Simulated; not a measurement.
# Phonon-limited resistivity of NbAl2 in the AlB2 type

Question: is the lattice of NbAl2 in the AlB2 type stable, and if so, what are its coupling constant and resistivity?

Calculated with an electronic-structure code; DFT PBEsol, scalar-relativistic, plane waves, PAW; PAW set soft_1.

The structure was built from a prototype and need not be the compound's stable phase.

## 1. Set-up

It takes space group P6/mmm (No. 191, hexagonal). The conventional cell has a = 3.832 Å, b = 3.832 Å, c = 4.024 Å, α = 90.00°, β = 90.00°, γ = 120.00°. Nearest to Nb lie 12 Al at 2.99 Å. Nearest to Al lie 3 Al at 2.21 Å and 6 Nb at 2.99 Å. Farther neighbours are not listed.

## 2. Relaxation

Lattice constant and positions set the bands and the force constants, so the cell is relaxed first.

Input file input.yaml:

```yaml
crystal:
  lattice:
    - [3.83239, 0.0, 0.0]
    - [-1.9162, 3.31895, 0.0]
    - [0.0, 0.0, 4.02401]
  atoms:
    - { symbol: Nb, position: [0.0, 0.0, 0.0] }
    - { symbol: Al, position: [0.33333333, 0.66666667, 0.5] }
    - { symbol: Al, position: [0.66666667, 0.33333333, 0.5] }
kpoints:
  mp_grid: { grid: [9, 9, 8] }
hamiltonian:
  xc: pbesol
  pseudopotentials: { kind: paw, paw: { folder: soft_1 }, xc_functional: pbe }
scf:
  occupations: { method: gaussian, width: 0.1 }
output:
  forces: true
  stress: true
  eigenvalues: true
relax:
  adjacent_minimum: "off"
  f_tol: 0.005
  max_steps: 80
  cell: { stress_tol: 0.05 }
```

Run with:

```sh
dft run input.yaml --threads 4 --pin off --max-ram 12288MiB --backend cpu --events-out ev --progress --plain --runs-dir out
```

Numbers of over 12 decimals in the logs are rounded to 6 here.

What it wrote:

```text
Engine: dft, aarch64-unknown-linux-gnu
Pseudopotentials: kind: paw
Pseudopotential: Nb, paw, valence charge 13, recommended cutoff 420 eV (normal), soft_1/Nb.paw
Pseudopotential: Al, paw, valence charge 3, recommended cutoff 420 eV (normal), soft_1/Al.paw
Functional definition: PBEsol
  exchange = pbesol_x
  correlation = pbesol_c
Crystal: 3 atoms, lattice volume = 51.183 Å³
Basis set: ecut = 420 eV, 1009 PW (Γ), exchange–correlation on 54×54×54 points (8 copies of the dense FFT grid, shifted against one another)
Bands: 14, of which v1, the nominal top of the filled ones, is band 10 counted from 1 (9 counted from 0)
Symmetry: 24 space group operations
Space group: P6/mmm (ITA 191), of the structure as read, at distance tolerance 3.7e-5 Å
k-points: 60 of 648
Non-local potential: Nb, projectors of the file, l = 0: 3, l = 1: 2, l = 2: 2, l = 3: 1
Non-local potential: Al, projectors of the file, l = 0: 2, l = 1: 2, l = 2: 1
PAW form: soft (Blöchl's): semilocal exchange-correlation on the pseudo side does not see the compensation charge
PAW frozen core: Nb, regenerated for the run's functional, and the local potential with it (the file was generated under x = pbe(κ = 0.804, μ = 0.219515), c = pbe(β = 0.066725))
PAW frozen core: Al, regenerated for the run's functional, and the local potential with it (the file was generated under x = pbe(κ = 0.804, μ = 0.219515), c = pbe(β = 0.066725))
PAW one-centre angular grid: Nb, 590 points (default); XC on 64 Gauss nodes
PAW one-centre angular grid: Al, 110 points (default); XC on 64 Gauss nodes
Initial density: superposition of atomic densities (chi_scale 0.1, normalization cell, long waves kept (reshape's long-wave potential 0.00 eV rms))
Initial wavefunctions: pseudopotential atomic-orbital guess
Functional: x = pbesol(κ = 0.804, μ = 0.123457), c = pbesol(β = 0.046)
SCF iter   1: F=—  HF=-5545.310188 eV  |F-HF|=—  |Δ(HF+E_count)|=         —  Δρ=9.14e-2  dr2=9.74e0  ethr=3.10e-3  ⟨swp⟩=5.4  Hψ=4825  notcnv=0
preconditioner: auto → none  [metal: Δε(μ)=0.036 eV  Ē_g=6.534 eV  σ=0.100 eV  W_gap=0.20  n_scr=8 (ndim 8)  ℏωp=17.2 eV  f_vac=0.000  D(μ)=2.25/eV (n_scr^D=20)  sad-step TF]
SCF iter   2: F=—  HF=-5543.977003 eV  |F-HF|=—  |Δ(HF+E_count)|=    1.33e0  Δρ=6.16e-2  dr2=4.46e0  ethr=3.10e-3  ⟨swp⟩=3.0  Hψ=2065  notcnv=0  defer=13
SCF iter   3: F=—  HF=-5543.000354 eV  |F-HF|=—  |Δ(HF+E_count)|=   9.77e-1  Δρ=6.58e-3  dr2=2.38e-2  ethr=3.10e-3  ⟨swp⟩=3.1  Hψ=1933  notcnv=0  defer=13
SCF iter   4: F=—  HF=-5542.997369 eV  |F-HF|=—  |Δ(HF+E_count)|=   2.98e-3  Δρ=2.01e-3  dr2=3.82e-3  ethr=1.25e-4  ⟨swp⟩=2.5  Hψ=1981  notcnv=0  defer=13
SCF iter   5: F=—  HF=-5542.996036 eV  |F-HF|=—  |Δ(HF+E_count)|=   1.33e-3  Δρ=5.60e-4  dr2=2.63e-4  ethr=2.01e-5  ⟨swp⟩=2.3  Hψ=1193  notcnv=0  defer=13
SCF iter   6: F=—  HF=-5542.995989 eV  |F-HF|=—  |Δ(HF+E_count)|=   4.72e-5  Δρ=7.28e-5  dr2=3.60e-6  ethr=1.38e-6  ⟨swp⟩=2.8  Hψ=1324  notcnv=0  defer=13
SCF iter   7: F=—  HF=-5542.995987 eV  |F-HF|=—  |Δ(HF+E_count)|=   1.43e-6  Δρ=1.06e-5  dr2=4.16e-8  ethr=5.26e-10  ⟨swp⟩=4.3  Hψ=3919  notcnv=0
SCF iter   8: F=-5542.995987 eV  HF=-5542.995987 eV  |F-HF|=6.00e-11  |Δ(HF+E_count)|=   1.43e-9  Δρ=8.56e-7  dr2=1.10e-10  ethr=2.19e-10  ⟨swp⟩=2.0  Hψ=2693  notcnv=0
the search or the solves at the SCF's close seem to have found levels that the self-consistency loop had missed (the run counts 1). By its estimate they hold under 1e-12 electrons; where the run keeps them, the occupations were computed again with them
SCF 1 converged in 8 iterations: F = -5542.995987 eV  dr2 = 1.10e-10
  greatest PAW one-centre occupation: 0.997 electrons in one spin orbital (limit 2), on the Nb atom at site 0 (counted from 0), in its partial waves of l = 0
relax step   1: F+E_penalty+E_count = -5542.99598727 eV  Δ(F+E_penalty+E_count) = +0.000e0 eV  max|allowed force component| = 1.452e-17 eV/Å  Δτ_max = 0.0000 Å  P = +5.193 GPa  Ω = 51.183 Å³  (8 SCF iters, dr2 threshold 1.00e-7 eV, accepted)
Crystal: 3 atoms, lattice volume = 51.017 Å³
Basis set: ecut = 420 eV, 1021 PW (Γ), exchange–correlation on 54×54×54 points (8 copies of the dense FFT grid, shifted against one another)
Initial density: handed on by an earlier stage of this run
Initial wavefunctions: those handed on with the density
iter 1 solved again at ethr=1.54e-4 eV; its pass at ethr=3.10e-3 eV (dr2=2.92e-2 eV) is discarded
SCF iter   1: F=—  HF=-5543.688621 eV  |F-HF|=—  |Δ(HF+E_count)|=         —  Δρ=5.48e-3  dr2=2.98e-2  ethr=1.54e-4  ⟨swp⟩=1.0  Hψ=5515  notcnv=0
preconditioner: auto → none  [metal: Δε(μ)=0.053 eV  Ē_g=5.786 eV  σ=0.100 eV  W_gap=0.28  n_scr=8 (ndim 8)  ℏωp=17.2 eV  f_vac=0.000  D(μ)=1.46/eV (n_scr^D=8)]
SCF iter   2: F=—  HF=-5543.682053 eV  |F-HF|=—  |Δ(HF+E_count)|=   6.57e-3  Δρ=1.89e-3  dr2=2.93e-3  ethr=1.54e-4  ⟨swp⟩=2.0  Hψ=996  notcnv=0
SCF iter   3: F=—  HF=-5543.681416 eV  |F-HF|=—  |Δ(HF+E_count)|=   6.36e-4  Δρ=3.50e-4  dr2=3.71e-5  ethr=1.54e-5  ⟨swp⟩=2.2  Hψ=1063  notcnv=0
SCF iter   4: F=—  HF=-5543.681384 eV  |F-HF|=—  |Δ(HF+E_count)|=   3.24e-5  Δρ=8.81e-5  dr2=1.85e-6  ethr=1.96e-7  ⟨swp⟩=2.2  Hψ=1133  notcnv=0
iter 5 did not close the SCF: its close was put off for the readings that it lacked (scf_convergence_deferred on its scf_iter line)
SCF iter   5: F=-5543.681384 eV  HF=-5543.681384 eV  |F-HF|=5.49e-9  |Δ(HF+E_count)|=   2.78e-7  Δρ=6.56e-6  dr2=1.33e-8  ethr=9.76e-9  ⟨swp⟩=2.1  Hψ=1160  notcnv=0
SCF iter   6: F=-5543.681384 eV  HF=-5543.681384 eV  |F-HF|=4.91e-11  |Δ(HF+E_count)|=  2.26e-10  Δρ=1.82e-6  dr2=7.46e-10  ethr=7.02e-11  ⟨swp⟩=1.9  Hψ=2524  notcnv=0
the search or the solves at the SCF's close seem to have found levels that the self-consistency loop had missed (the run counts 1). By its estimate they hold under 1e-12 electrons; where the run keeps them, the occupations were computed again with them
SCF 2 converged in 6 iterations: F = -5543.681384 eV  dr2 = 7.46e-10
relax step   2: F+E_penalty+E_count = -5543.68138436 eV  Δ(F+E_penalty+E_count) = -6.854e-1 eV  max|allowed force component| = 2.698e-17 eV/Å  Δτ_max = 0.0000 Å  P = +1.929 GPa  Ω = 51.017 Å³  energy of the carried Pulay correction = +4.061e-5 eV  (6 SCF iters, dr2 threshold 3.00e-7 eV, accepted)
Crystal: 3 atoms, lattice volume = 50.260 Å³
Basis set: ecut = 420 eV, 961 PW (Γ), exchange–correlation on 54×54×54 points (8 copies of the dense FFT grid, shifted against one another)
iter 1 solved again at ethr=1.24e-4 eV; its pass at ethr=3.10e-3 eV (dr2=2.36e-2 eV) is discarded
[...]
relax step   5: F+E_penalty+E_count = -5544.72802190 eV  Δ(F+E_penalty+E_count) = -2.176e-1 eV  max|allowed force component| = 1.850e-17 eV/Å  Δτ_max = 0.0000 Å  P = +1.761 GPa  Ω = 48.147 Å³  energy of the carried Pulay correction = +4.642e-4 eV  (6 SCF iters, dr2 threshold 3.00e-7 eV, accepted)
relax step   6: F+E_penalty+E_count = -5544.97337881 eV  Δ(F+E_penalty+E_count) = -2.454e-1 eV  max|allowed force component| = 3.084e-17 eV/Å  Δτ_max = 0.0000 Å  P = -2.039 GPa  Ω = 48.890 Å³  energy of the carried Pulay correction = +3.866e-4 eV  (6 SCF iters, dr2 threshold 3.00e-7 eV, accepted)
relax step   7: F+E_penalty+E_count = -5545.17597393 eV  Δ(F+E_penalty+E_count) = -2.026e-1 eV  max|allowed force component| = 1.927e-17 eV/Å  Δτ_max = 0.0000 Å  P = +3.016 GPa  Ω = 46.924 Å³  energy of the carried Pulay correction = +6.643e-4 eV  (6 SCF iters, dr2 threshold 3.00e-7 eV, accepted)
relax step   8: F+E_penalty+E_count = -5545.14991481 eV  Δ(F+E_penalty+E_count) = +2.606e-2 eV  max|allowed force component| = 5.011e-18 eV/Å  Δτ_max = 0.0000 Å  P = +4.739 GPa  Ω = 46.711 Å³  energy of the carried Pulay correction = +7.150e-4 eV  (6 SCF iters, dr2 threshold 3.00e-7 eV, rejected (line search))
relax step   9: F+E_penalty+E_count = -5545.22599798 eV  Δ(F+E_penalty+E_count) = -5.002e-2 eV  max|allowed force component| = 1.696e-17 eV/Å  Δτ_max = 0.0000 Å  P = -0.806 GPa  Ω = 48.131 Å³  energy of the carried Pulay correction = +5.113e-4 eV  (7 SCF iters, accepted)
relax step  10: F+E_penalty+E_count = -5545.22952237 eV  Δ(F+E_penalty+E_count) = -3.524e-3 eV  max|allowed force component| = 3.315e-17 eV/Å  Δτ_max = 0.0000 Å  P = +0.057 GPa  Ω = 47.873 Å³  energy of the carried Pulay correction = +5.480e-4 eV  (6 SCF iters, dr2 threshold 3.00e-7 eV, accepted)
relax step  11: F+E_penalty+E_count = -5545.22952611 eV  Δ(F+E_penalty+E_count) = -3.743e-6 eV  max|allowed force component| = 1.234e-17 eV/Å  Δτ_max = 0.0000 Å  P = +0.010 GPa  Ω = 47.890 Å³  energy of the carried Pulay correction = +5.458e-4 eV  (7 SCF iters, accepted)
relax step  12: F+E_penalty+E_count = -5545.24241271 eV  Δ(F+E_penalty+E_count) = -1.289e-2 eV  max|allowed force component| = 6.168e-18 eV/Å  Δτ_max = 0.0000 Å  P = +0.337 GPa  Ω = 47.890 Å³  stress off target by 4.99e-1 GPa  SCF on the basis re-selected at this cell (its energy is not comparable with the rows above)  (6 SCF iters)
relax step  13: F+E_penalty+E_count = -5545.24267677 eV  Δ(F+E_penalty+E_count) = -2.641e-4 eV  max|allowed force component| = 2.853e-17 eV/Å  Δτ_max = 0.0000 Å  P = +0.017 GPa  Ω = 48.012 Å³  energy of the carried Pulay correction = -1.573e-5 eV  (6 SCF iters, dr2 threshold 3.00e-7 eV, accepted)
iter 1 solved again at ethr=1.57e-8 eV; its pass at ethr=3.10e-3 eV (dr2=2.99e-6 eV) is discarded
SCF iter   1: F=—  HF=-5545.242715 eV  |F-HF|=—  |Δ(HF+E_count)|=         —  Δρ=2.55e-6  dr2=9.19e-10  ethr=1.57e-8  ⟨swp⟩=3.1  Hψ=7121  notcnv=0
preconditioner: auto → none  [metal: Δε(μ)=0.016 eV  Ē_g=6.168 eV  σ=0.100 eV  W_gap=0.09  n_scr=8 (ndim 8)  ℏωp=17.8 eV  f_vac=0.000  D(μ)=2.12/eV (n_scr^D=26)]
SCF iter   2: F=—  HF=-5545.242691 eV  |F-HF|=—  |Δ(HF+E_count)|=   2.44e-5  Δρ=1.26e-6  dr2=3.63e-10  ethr=4.84e-12  ⟨swp⟩=3.0  Hψ=1579  notcnv=0
SCF iter   3: F=—  HF=-5545.242691 eV  |F-HF|=—  |Δ(HF+E_count)|=  1.73e-11  Δρ=8.50e-7  dr2=1.09e-10  ethr=1.91e-12  ⟨swp⟩=1.0  Hψ=840  notcnv=0
iter 4 did not close the SCF: its close was put off for the readings that it lacked (scf_convergence_deferred on its scf_iter line)
SCF iter   4: F=-5545.242691 eV  HF=-5545.242691 eV  |F-HF|=9.09e-13  |Δ(HF+E_count)|=  6.37e-11  Δρ=9.12e-8  dr2=2.29e-12  ethr=1.00e-12  ⟨swp⟩=1.6  Hψ=998  notcnv=0
iter 5 did not close the SCF: its close was put off for the readings that it lacked (scf_convergence_deferred on its scf_iter line)
SCF iter   5: F=-5545.242691 eV  HF=-5545.242691 eV  |F-HF|=0.00e0  |Δ(HF+E_count)|=  1.82e-12  Δρ=5.05e-8  dr2=1.27e-12  ethr=1.00e-12  ⟨swp⟩=1.0  Hψ=840  notcnv=0
iter 6 did not close the SCF: its close was put off for the readings that it lacked (scf_convergence_deferred on its scf_iter line)
SCF iter   6: F=-5545.242691 eV  HF=-5545.242691 eV  |F-HF|=1.82e-12  |Δ(HF+E_count)|=    0.00e0  Δρ=1.84e-8  dr2=1.58e-13  ethr=1.00e-12  ⟨swp⟩=1.0  Hψ=840  notcnv=0
iter 7 did not close the SCF: its close was put off for the readings that it lacked (scf_convergence_deferred on its scf_iter line)
SCF iter   7: F=-5545.242691 eV  HF=-5545.242691 eV  |F-HF|=3.64e-12  |Δ(HF+E_count)|=  1.82e-12  Δρ=4.77e-9  dr2=1.07e-14  ethr=1.00e-12  ⟨swp⟩=1.0  Hψ=840  notcnv=0
SCF iter   8: F=-5545.242691 eV  HF=-5545.242691 eV  |F-HF|=1.82e-12  |Δ(HF+E_count)|=  1.82e-12  Δρ=1.87e-9  dr2=1.57e-15  ethr=1.00e-12  ⟨swp⟩=2.0  Hψ=2149  notcnv=0
SCF 14 converged in 8 iterations: F = -5545.242691 eV  dr2 = 1.57e-15
relax step  14: F+E_penalty+E_count = -5545.24269093 eV  Δ(F+E_penalty+E_count) = -1.416e-5 eV  max|allowed force component| = 2.660e-17 eV/Å  Δτ_max = 0.0000 Å  P = +0.018 GPa  Ω = 48.012 Å³  stress off target by 3.29e-2 GPa  SCF on the basis re-selected at this cell (its energy is not comparable with the rows above)  (8 SCF iters)
basis re-selected at this cell: Δ(F+E_penalty+E_count) = -1.416e-5 eV, ΔP = +0.001 GPa vs the last step (what re-selecting the basis moved, of the pressure what is left beyond the Pulay correction that the steps carried, after the strain that the cell walked since its last selection, with what the two solves' SCF thresholds leave and, on support functions, any second-order correction that the steps lacked; it is no m [...]
SCF converged after 8 iterations
Free energy (F): -5545.242691 eV
Harris-Foulkes:  -5545.242691 eV  (|F-HF|=1.82e-12)
Internal energy: -5545.232074 eV  (E = F + TS)
E sigma→0 (E₀):  -5545.237382 eV
Entropy (-TS):   -0.010617 eV (-3.539 meV/atom)
Fermi energy:    12.078499 eV
--- Per-component energies (eV) ---
  E_band       = -99.917614
  E_kinetic    = 420.644249
  E_local      = -1037.140105  (includes V_loc(G=0)·N_el)
  E_nonlocal   = 117.748934
  E_hartree    = 392.625750
  E_xc         = -240.578187
  E_vxc        = -260.258427  (∫ρ·V_xc dr)
  E_paw        = -3940.495562  (= ΣΔE_a)
  E_vpaw       = -126.163800  (= ΣTr[D̂ρ^β])
  E_aug_tail   = 0.000035  (compensation charges beyond the density's cutoff)
  E_ewald      = -1258.264175
  E_core_change = 0.226988  (= ΣΔE_core)
  E_smearing   = -0.010617  (= −TS)
  E_closure    = -0.000000  (closes the sum)
  Σ components = -5545.242691   (vs F -5545.242691, Δ=0.00e0)
--- Forces (eV/Å), atoms counted from 1 ---
  atom   1  Nb     0.00000000     0.00000000     0.00000000
  atom   2  Al     0.00000000    -0.00000000     0.00000000
  atom   3  Al    -0.00000000     0.00000000     0.00000000
  max |Σ_I F_I| component: 1.32e-31 eV/Å
--- Stress (GPa, compression-positive) ---
        0.032854       0.000000       0.000000
        0.000000       0.032854       0.000000
        0.000000       0.000000      -0.012466
  P = ⅓ Tr σ = 0.0177 GPa (0.177 kbar)
--- Band table (eV; the first three rows and the last of 60) ---
  k-point 0: bands = [... 6 lower, 8.4738, 9.8139, 11.3674, 13.2900, 13.2900, 14.9649, 14.9649, 17.2711]
  k-point 1: bands = [... 6 lower, 8.7209, 10.3057, 11.6410, 12.2910, 12.2910, 15.9397, 15.9397, 16.9382]
  k-point 2: bands = [... 6 lower, 9.4485, 10.7109, 10.9475, 10.9475, 12.4316, 15.1795, 16.2008, 16.2008]
  k-point 59: bands = [... 6 lower, 9.3557, 9.3557, 11.0371, 11.9443, 14.0534, 14.0534, 14.4537, 14.4537]
--- Relaxed structure (12 steps of the walk, 11 accepted, 2 SCFs on fresh bases) ---
  F+E_penalty+E_count = -5545.24269093 eV   max|allowed force component| = 2.660e-17 eV/Å   (the final SCF, on the basis selected at the relaxed cell)
  cell:  # Å, volume = 48.0122 Å³
    - [4.448005, 3.350462371091354e-6, 0.0]
    - [-2.224005, 3.852084, 0.0]
    - [0.0, 0.0, 2.802146]
  atoms:
    - { symbol: Nb, position: [0, 0, 0.0] }
    - { symbol: Al, position: [0.333333, 0.666667, 0.5] }
    - { symbol: Al, position: [0.666667, 0.333333, 0.5] }
```

It took 8.5 s on 4 threads of Arm Neoverse V2, shared host; peak memory 0.37 GiB; 30 s of CPU time.

Relaxation path:

| step | energy less that of the first step (eV) | largest force component (eV/Å) | pressure (GPa) | volume (Å³) |
| --- | --- | --- | --- | --- |
| 1 | 0.0000 | 0.0000 | 5.19 | 51.18 |
| 2 | -0.6854 | 0.0000 | 1.93 | 51.02 |
| 3 | -1.1706 | 0.0000 | 0.76 | 50.26 |
| 4 | -1.5144 | 0.0000 | 0.89 | 49.21 |
| 5 | -1.7320 | 0.0000 | 1.76 | 48.15 |
| 6 | -1.9774 | 0.0000 | -2.04 | 48.89 |
| 7 | -2.1800 | 0.0000 | 3.02 | 46.92 |
| 8 | -2.1539 | 0.0000 | 4.74 | 46.71 |
| 9 | -2.2300 | 0.0000 | -0.81 | 48.13 |
| 10 | -2.2335 | 0.0000 | 0.06 | 47.87 |
| 11 | -2.2335 | 0.0000 | 0.01 | 47.89 |
| 12* | -2.2464 | 0.0000 | 0.34 | 47.89 |
| 13 | -2.2467 | 0.0000 | 0.02 | 48.01 |
| 14* | -2.2467 | 0.0000 | 0.02 | 48.01 |

Relaxation steps marked * repeat the geometry before them on a plane-wave basis chosen anew for their cell, so energy and pressure can jump there. Relaxation step 8 was tried and not accepted.

The run keeps the 24 symmetry operations that it works with, so distortions that break them were not tested.

| cell as run | before | after | change |
| --- | --- | --- | --- |
| a (Å) | 3.832 | 4.448 | +16.1 % |
| b (Å) | 3.832 | 4.448 | +16.1 % |
| c (Å) | 4.024 | 2.802 | -30.4 % |
| volume (Å³/atom) | 17.06 | 16.00 | -6.2 % |

Final coordinates:

```
Nb Al
1.0
     4.44800    0.00000    0.00000
    -2.22401    3.85208    0.00000
     0.00000    0.00000    2.80215
Nb Al
1 2
Direct
  0.00000 0.00000 0.00000
  0.33333 0.66667 0.50000
  0.66667 0.33333 0.50000
```

Numbers from this step:

| Property | Result |
| --- | --- |
| pressure | 0.01775 GPa |
| volume per atom | 16.00 Å³/atom |
| metallic on mesh | yes |
| gap on the k-mesh | 0 eV |

The largest force is now zero by symmetry and the largest stress component 0.033 GPa.

## 3. Relaxing tightly for phonons

No force is left; the cell is relaxed once more with another smearing and tight thresholds.

input.yaml, the sections that differ from step 2:

```yaml
crystal:
  lattice:
    - [4.4480048895, 3.3505e-06, 0.0]
    - [-2.2240053464, 3.8520835553, 0.0]
    - [0.0, 0.0, 2.8021456708]
  atoms:
    - { symbol: Nb, position: [0.0, 0.0, 0.0] }
    - { symbol: Al, position: [0.3333333333, 0.6666666667, 0.5] }
    - { symbol: Al, position: [0.6666666667, 0.3333333333, 0.5] }
kpoints:
  mp_grid: { grid: [9, 9, 10] }
scf:
  occupations: { method: methfessel_paxton, width: 0.2 }
relax:
  adjacent_minimum: "off"
  f_tol: 0.001
  max_steps: 60
  cell: { stress_tol: 0.01 }
# hamiltonian, output: as in step 2
```

What it wrote:

```text
[the first part of the log is left out]
  E_paw        = -3940.504714  (= ΣΔE_a)
  E_vpaw       = -126.175322  (= ΣTr[D̂ρ^β])
  E_aug_tail   = 0.000035  (compensation charges beyond the density's cutoff)
  E_ewald      = -1257.937058
  E_core_change = 0.226988  (= ΣΔE_core)
  E_smearing   = -0.003587  (= −TS)
  E_closure    = -0.000000  (closes the sum)
  Σ components = -5545.238955   (vs F -5545.238955, Δ=0.00e0)
[...]
--- Stress (GPa, compression-positive) ---
        0.000141      -0.000000       0.000000
       -0.000000       0.000141       0.000000
        0.000000       0.000000      -0.000047
  P = ⅓ Tr σ = 0.0001 GPa (0.001 kbar)
--- Band table (eV; the first three rows and the last of 72) ---
[...]
--- Relaxed structure (4 steps of the walk, 4 accepted, 1 SCFs on fresh bases) ---
[...]
cell:  # Å, volume = 48.0354 Å³
    - [4.449857, 3.3519136279676102e-6, 0]
    - [-2.224931, 3.853688, 0]
    - [0, 0, 2.801163]
  atoms:
    - { symbol: Nb, position: [0, 0, 0.0] }
    - { symbol: Al, position: [0.333333, 0.666667, 0.5] }
    - { symbol: Al, position: [0.666667, 0.333333, 0.5] }
```

It took 3.1 s on 4 threads; peak memory 0.37 GiB.

Little changed from the start: no atom moved by 0.005 Å and no cell edge by 0.1 %.

This step gave:

```
pressure        : 7.81e-5 GPa
volume per atom : 16.01 Å³/atom
```

The largest force is now zero by symmetry and the largest stress component 1.4e-4 GPa, small enough for phonons.

(Continued in part 2 of 4.)

[Logs are printed without paths, hosts, clocks, repeated set-up lines and the standing remarks that a program may print on its own settings, such as how far it seeks lower states.]

[Hosts, paths, dates, database ids (printed as entryN), source tags and the programs' standing remarks are cut or masked in the printed files.]
